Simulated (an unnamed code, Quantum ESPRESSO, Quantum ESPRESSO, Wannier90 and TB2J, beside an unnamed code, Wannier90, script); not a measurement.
**free-standing triangular Pt monolayer, spacing 2.74 A: exchange couplings from Wannier functions**

Aim: the exchange couplings of free-standing triangular Pt monolayer, spacing 2.74 A from a Wannier model by TB2J, checked against a sum over the plane-wave states themselves.

Program: Quantum ESPRESSO, Wannier90 and TB2J, beside the unnamed code. Level of theory: PBE, plane waves, collinear spins. Results are calculated unless marked as measured.

## Step 1: The starting structure

The cell holds 1 atom: 1 Pt. Its edges and angles: a = 2.740 Å, b = 2.740 Å, c = 14.000 Å, α = 90.0°, β = 90.0°, γ = 120.0°. model lattice. Vacuum lies along c.

 

## Step 2: Collinear state

Isotropic couplings come from the two spin channels of a collinear state, so this run has no spin–orbit coupling. It also sets the energy scale for the windows.

Starting order: parallel moments.

scf.in reads:

```
&control
  calculation = 'scf', prefix = 'w', outdir = './tmp', pseudo_dir = './pseudo'
/
&system
  ibrav = 0, nat = 1, ntyp = 1
  ecutwfc = 71
  occupations = 'smearing', smearing = 'fd', degauss = 0.003675
  nbnd = 16
  nspin = 2
  starting_magnetization(1) = 0.050
/
&electrons
  conv_thr = 1e-09, mixing_beta = 0.4, mixing_mode = 'plain', electron_maxstep = 100
/
CELL_PARAMETERS angstrom
 2.74000000 0.00000000 0.00000000
 -1.37000000 2.37291000 0.00000000
 0.00000000 0.00000000 14.00000000
ATOMIC_SPECIES
 Pt 1.0 Pt.upf
ATOMIC_POSITIONS crystal
 Pt 0.00000000 0.00000000 0.50000000
K_POINTS automatic
 9 9 1 0 0 0
```

On the command line:

```
OMP_NUM_THREADS=1 mpirun -n 2 pw.x -nk 2 -in scf.in > scf.out
```

What it wrote:

```text
[excerpt: banner, timings and solver notes left out]
Program PWSCF v.7.5 starts
     bravais-lattice index     =            0
     lattice parameter (alat)  =       5.1778  a.u.
     unit-cell volume          =     614.2660 (a.u.)^3
     number of atoms/cell      =            1
     number of atomic types    =            1
     number of electrons       =        18.00
     number of Kohn-Sham states=           16
     kinetic-energy cutoff     =      71.0000  Ry
     charge density cutoff     =     284.0000  Ry
     scf convergence threshold =      1.0E-09
     mixing beta               =       0.4000
     number of iterations used =            8  plain     mixing
     Exchange-correlation= PBE
                           (   1   4   3   4   0   0   0)
     celldm(1)=   5.177850  celldm(2)=   0.000000  celldm(3)=   0.000000
     celldm(4)=   0.000000  celldm(5)=   0.000000  celldm(6)=   0.000000
     crystal axes: (cart. coord. in units of alat)
               a(1) = (   1.000000   0.000000   0.000000 )
               a(2) = (  -0.500000   0.866026   0.000000 )
               a(3) = (   0.000000   0.000000   5.109489 )
     reciprocal axes: (cart. coord. in units 2 pi/alat)
               b(1) = (  1.000000  0.577350 -0.000000 )
               b(2) = (  0.000000  1.154700  0.000000 )
               b(3) = (  0.000000 -0.000000  0.195714 )
     PseudoPot. # 1 for Pt read from file:
     ./pseudo/Pt.upf
     Pseudo is Norm-conserving + core correction, Zval = 18.0
     Generated using ONCVPSP code by D. R. Hamann
     atomic species   valence    mass     pseudopotential
     Pt               18.00     1.00000     Pt( 1.00)
     Starting magnetic structure
     atomic species   magnetization
     Pt              0.050
     24 Sym. Ops., with inversion, found
   Cartesian axes
     site n.     atom                  positions (alat units)
         1        Pt     tau(   1) = (   0.0000000   0.0000000   2.5547445  )
     number of k points=    12  Fermi-Dirac smearing, width (Ry)=  0.0037
                       cart. coord. in units 2pi/alat
        k(    1) = (   0.0000000   0.0000000   0.0000000), wk =   0.0123457
        k(    2) = (   0.0000000   0.1283000   0.0000000), wk =   0.0740741
        k(    3) = (   0.0000000   0.2566001   0.0000000), wk =   0.0740741
        k(    4) = (   0.0000000   0.3849001   0.0000000), wk =   0.0740741
        k(    5) = (   0.0000000   0.5132002   0.0000000), wk =   0.0740741
        k(    6) = (   0.1111111   0.1924501   0.0000000), wk =   0.0740741
[... cut ...]
   -99.2605 -53.5102 -53.4183 -52.8717  -6.9587  -4.7320  -3.0441  -2.9564
    -2.9407  -1.6131   2.5324   5.4184   6.5648   7.0062   9.9829  10.7589
          k = 0.1111 0.3208 0.0000 (  6206 PWs)   bands (ev):
   -99.2522 -53.6287 -53.4602 -52.8552  -6.0394  -4.5514  -3.7834  -2.5071
    -1.9297  -1.5492   4.1696   6.6828   7.9709   8.2358  11.4125  11.8568
          k = 0.1111 0.4491 0.0000 (  6226 PWs)   bands (ev):
   -99.2449 -53.7311 -53.4973 -52.8410  -6.3123  -4.3392  -2.7911  -2.2055
    -2.0715   0.5413   6.0921   8.0126   8.5933   9.8737  10.0897  12.4329
          k = 0.1111 0.5774 0.0000 (  6219 PWs)   bands (ev):
   -99.2419 -53.7710 -53.5120 -52.8353  -6.4829  -4.5321  -2.3129  -2.0342
    -1.6859   2.6302   4.9943   7.4638  10.4437  10.8944  11.3318  12.4003
          k = 0.2222 0.3849 0.0000 (  6229 PWs)   bands (ev):
   -99.2454 -53.6944 -53.5247 -52.8420  -5.2487  -4.5161  -4.1078  -2.4818
    -2.1577   0.7445   5.9443   8.2763   9.5654   9.6600   9.7997  12.0865
          k = 0.2222 0.5132 0.0000 (  6235 PWs)   bands (ev):
   -99.2410 -53.7255 -53.5782 -52.8334  -5.4177  -4.1938  -3.3954  -2.9367
    -2.0008   3.4120   6.2936   7.9762  10.1984  10.5681  11.3749  12.0028
          k = 0.3333 0.5774 0.0000 (  6195 PWs)   bands (ev):
   -99.2394 -53.6665 -53.6665 -52.8302  -4.2983  -4.2983  -3.6863  -3.6863
    -1.9987   4.7885   7.1458   7.1458   9.4180  11.9906  11.9906  13.1372
     the Fermi energy is    -1.7917 ev
!    total energy              =    -261.10689417 Ry
     estimated scf accuracy    <          3.6E-10 Ry
     smearing contrib. (-TS)   =      -0.00152944 Ry
     internal energy E=F+TS    =    -261.10536473 Ry
     The total energy is F=E-TS. E is the sum of the following terms:
     one-electron contribution =    -666.26723685 Ry
     hartree contribution      =     329.54420235 Ry
     xc contribution           =     -47.33875131 Ry
     ewald contribution        =     122.95642108 Ry
     total magnetization       =     0.36 Bohr mag/cell
     absolute magnetization    =     0.36 Bohr mag/cell
     convergence has been achieved in  13 iterations
     XML data file, charge density, pseudopotentials, collected wavefunctions
     Called by init_run:
     Called by electrons:
     Called by c_bands:
     Called by *egterg:
     Called by h_psi:
                                        0.00s GPU  (     587 calls)
     General routines
     Parallel routines
=------------------------------------------------------------------------------=
   JOB DONE.
=------------------------------------------------------------------------------=
=------------------------------------------------------------------------------=
   JOB DONE.
=------------------------------------------------------------------------------=
```

Run time: 20 s. Hardware: 2 MPI ranks of Arm Neoverse V2, shared host.

Read from the output:

```yaml
fermi_energy: -1.792 eV
magnetization: 0.36 μB
absolute_magnetization: 0.36 μB
```

Spin moment in the sphere by atom:

| atom | spin moment in the sphere (μB) |
| --- | --- |
| Pt1 | 0.338 |

The run ends ferromagnetic, in the typed pattern.

## Step 3: Non-self-consistent run

This interface needs every point of a uniform mesh, without symmetry, and many empty states for the outer window.

nscf.in reads:

```
&control
  calculation = 'nscf', prefix = 'w', outdir = './tmp', pseudo_dir = './pseudo', verbosity = 'low'
/
&system
  ibrav = 0, nat = 1, ntyp = 1
  ecutwfc = 71
  occupations = 'smearing', smearing = 'fd', degauss = 0.003675
  nbnd = 45
  nspin = 2
  starting_magnetization(1) = 0.050
  nosym = .true., noinv = .true.
/
&electrons
  conv_thr = 1e-09, mixing_beta = 0.4, mixing_mode = 'plain', electron_maxstep = 100, diago_full_acc = .true.
/
CELL_PARAMETERS angstrom
 2.74000000 0.00000000 0.00000000
 -1.37000000 2.37291000 0.00000000
 0.00000000 0.00000000 14.00000000
ATOMIC_SPECIES
 Pt 1.0 Pt.upf
ATOMIC_POSITIONS crystal
 Pt 0.00000000 0.00000000 0.50000000
K_POINTS crystal
36
 0.0000000000 0.0000000000 0.0000000000 0.02777778
 0.0000000000 0.1666666667 0.0000000000 0.02777778
 0.0000000000 0.3333333333 0.0000000000 0.02777778
 ... (the rest of the uniform mesh)
```

On the command line:

```
OMP_NUM_THREADS=1 mpirun -n 2 pw.x -nk 2 -in nscf.in > nscf.out
```

What it wrote:

```text
[excerpt: banner, timings and solver notes left out]
[banner, memory and clock lines left out]
     bravais-lattice index     =            0
     lattice parameter (alat)  =       5.1778  a.u.
     unit-cell volume          =     614.2660 (a.u.)^3
     number of atoms/cell      =            1
     number of atomic types    =            1
     number of electrons       =        18.00
     number of Kohn-Sham states=           45
     kinetic-energy cutoff     =      71.0000  Ry
     charge density cutoff     =     284.0000  Ry
[...]
-1.9739  -1.5142   4.1000   6.6047   7.8929   8.1601  11.3463  11.8003
    13.2376  14.6324  16.4659  16.5319  16.9638  17.8117  19.9001  19.9411
    20.9067  21.2547  21.2699  21.4570  22.6279  23.1246  23.2108  24.0105
    25.1947  25.2522  25.2644  26.9737  28.4369  28.4999  29.5314  29.7764
    30.3359  31.5497  31.5805  31.6775  32.2557
     the Fermi energy is    -1.7911 ev
     (compare with:    -1.7917 eV, computed in scf)
     XML data file, pseudopotentials, collected wavefunctions
                                        0.00s GPU  (    1553 calls)
                                        0.00s GPU  (    1553 calls)
```

Run time: 2.1 min. Hardware: 2 MPI ranks; 4.1 min of CPU time.

## Step 4: The interface to Wannier90, spin up

Overlaps and projections are written for Wannier90; the same call with spin_component = 'down' serves the other channel.

pw2wan.in reads:

```
&inputpp
  outdir = './tmp', prefix = 'w', seedname = 'w_up'
  write_mmn = .true., write_amn = .true., spin_component = 'up'
/
```

On the command line:

```
OMP_NUM_THREADS=1 mpirun -n 2 pw2wannier90.x -in pw2wan.in > pw2wannier90_up.out
```

What it wrote:

```text
[excerpt: banner, timings and solver notes left out]
[banner, memory and clock lines left out]
     Reading nscf_save data
     ./tmp/w.save/
     IMPORTANT: XC functional enforced from input :
     Exchange-correlation= PBE
                           (   1   4   3   4   0   0   0)
     Any further DFT definition will be discarded
     Please, verify this is what you really want
     Reading collected, re-writing distributed wavefunctions
      Spin CASE ( up )
  Wannier mode is: standalone
  -----------------
  *** Reading nnkp
  -----------------
[...]
0.000000    0.000000    2.554745  1  2  1    1.000000
[... cut ...]
  Reading data about k-point neighbours
  All neighbours are found
  Opening pp-files
  *** Compute  A projections
  Number of local k points =       72
      71      72
  AMN calculated
  ---------------
  *** Compute  M
  ---------------
  Number of local k points =       72
      71      72
  MMN calculated
  *** Orbital terms are not computed
  *** SHC terms are not computed
  ----------------
  *** Write bands
  ----------------
  *** Plot info is not printed
  *** Parity info is not printed
  ------------
  *** Stop pp
  ------------
     Internal routines:
     Internal routines:
```

Wall time 16 s (2 MPI ranks); 32 s of CPU time.

## Step 5: Wannier90, spin up

The subspace is chosen for smoothness across the zone with the frozen states kept; with no localisation steps the functions are the projections of the trial orbitals on that subspace.

w_up.win reads:

```
num_wann = 9
num_bands = 41
exclude_bands = 1-4
dis_win_max = 30.22
dis_froz_max = 1.21
dis_num_iter = 200
dis_conv_tol = 1e-7
dis_mix_ratio = 0.8
num_iter = 0
conv_tol = 1e-6
conv_window = 4
num_print_cycles = 50
guiding_centres = true
write_hr = true
write_xyz = true
begin projections
f=0.000000,0.000000,0.500000:s;p;d
end projections
begin unit_cell_cart
ang
 2.74000000 0.00000000 0.00000000
 -1.37000000 2.37291000 0.00000000
 0.00000000 0.00000000 14.00000000
end unit_cell_cart
begin atoms_frac
Pt 0.00000000 0.00000000 0.50000000
end atoms_frac
mp_grid = 6 6 1
begin kpoints
 0.0000000000 0.0000000000 0.0000000000
 0.0000000000 0.1666666667 0.0000000000
 0.0000000000 0.3333333333 0.0000000000
 ... (the rest of the uniform mesh)
end kpoints
```

On the command line:

```
OMP_NUM_THREADS=1 mpirun -n 2 wannier90.x w_up > wannier90_up.out
```

What it wrote:

```text
[excerpt: banners, tables of k-points and intermediate centres left out]
                                    SYSTEM
                                    ------
                              Lattice Vectors (Ang)
                    a_1     2.740000   0.000000   0.000000
                    a_2    -1.370000   2.372910   0.000000
                    a_3     0.000000   0.000000  14.000000
                   Unit Cell Volume:      91.02483  (Ang^3)
                        Reciprocal-Space Vectors (Ang^-1)
                    b_1     2.293133   1.323941  -0.000000
[...]
 All done: wannier90 exiting
```

This step gave:

| Item | Value |
| --- | --- |
| gauge-invariant spread | 8.092 Å² |
| diagonal spread | 0 Å² |
| off-diagonal spread | 5.365 Å² |
| total spread | 13.46 Å² |

Interpolated by postw90 (geninterp) along a path through the zone, the model misses the run's bands near the Fermi energy by 14 meV r.m.s. (70 meV at most).

## Step 6: Wannier90, spin down

w_dn.win is the same file as w_up.win; the overlaps are those of the other spin channel.

On the command line:

```
OMP_NUM_THREADS=1 mpirun -n 2 wannier90.x w_dn > wannier90_dn.out
```

What it wrote:

```text
[excerpt: banners, tables of k-points and intermediate centres left out]
                                    SYSTEM
                                    ------
                              Lattice Vectors (Ang)
                    a_1     2.740000   0.000000   0.000000
                    a_2    -1.370000   2.372910   0.000000
                    a_3     0.000000   0.000000  14.000000
                   Unit Cell Volume:      91.02483  (Ang^3)
                        Reciprocal-Space Vectors (Ang^-1)
                    b_1     2.293133   1.323941  -0.000000
[...]
 All done: wannier90 exiting
```

Read from the output:

* gauge-invariant spread: 8.132 Å²
* diagonal spread: 0 Å²
* off-diagonal spread: 5.429 Å²
* total spread: 13.56 Å²

Interpolated by postw90 (geninterp) along a path through the zone, the model misses the run's bands near the Fermi energy by 14 meV r.m.s. (73 meV at most).

(Part 1 of 2 ends here.)

[Logs and program files are shortened in this print: banners, set-up blocks, solver, clock and traceback lines can be left out without a mark of their own.]

[Logs are printed without paths, hosts, clocks, repeated set-up lines and the standing remarks that a program may print on its own settings, such as how far it seeks lower states.]

[Hosts, paths, dates, database ids (printed as entryN), source tags and the programs' standing remarks are cut or masked in the printed files.]

[Where a cell is said to come from a database of computed structures, the database is the Materials Project.]

[Lattice constants of own cells that a recipe calls measured were typed without a cited source.]
